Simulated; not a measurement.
Records of electronic-structure calculations.

**A hypothetical structure for Sr3Al**

The structure is cubic, space group Fm-3m (No. 225). Conventional cell: a = 8.521 Å, b = 8.521 Å, c = 8.521 Å, α = 90.00°, β = 90.00°, γ = 90.00°. Nearest to Sr lie 4 Al at 3.69 Å and 4 Sr at 3.69 Å. Sr has 8 Sr at 3.69 Å nearest. Nearest to Al lie 8 Sr at 3.69 Å. Farther neighbours are not listed.

```yaml
method: DFT, PBE, plane-wave PAW, files of the set soft_1, scalar-relativistic, no spin, cell and ions relaxed at zero pressure; PAW set soft_1 (and 1 further level or step)
program: unnamed code
settings_of_one_run: cutoff 420 eV, 6×6×6 k-mesh, Fermi-Dirac occupations, smearing width 0.05 eV, PAW set soft 1
cost: 2 runs, 3.3 s in all on 4 threads of Intel Xeon 6975P-C (Granite Rapids), shared host (the runs of this entry)
notes: Bands cross the Fermi level, so it is a metal or semimetal at this level. The electron count is odd, which forces that without spin polarisation or a larger cell.
space_group_relaxed: Fm-3m
conventional_cell: a = 8.521, b = 8.521, c = 8.521 Å; α = 90.0°, β = 90.0°, γ = 90.0°
volume_per_atom: 38.67 Å³ (guess 38.67)
```

Sr3Al relaxes to Fm-3m with a = 8.521, b = 8.521 and c = 8.521 Å. The guessed volume was near the relaxed one.

[Logs are printed without paths, hosts, clocks, repeated set-up lines and the standing remarks that a program may print on its own settings, such as how far it seeks lower states.]

[Hosts, paths, dates, database ids (printed as entryN), source tags and the programs' standing remarks are cut or masked in the printed files.]
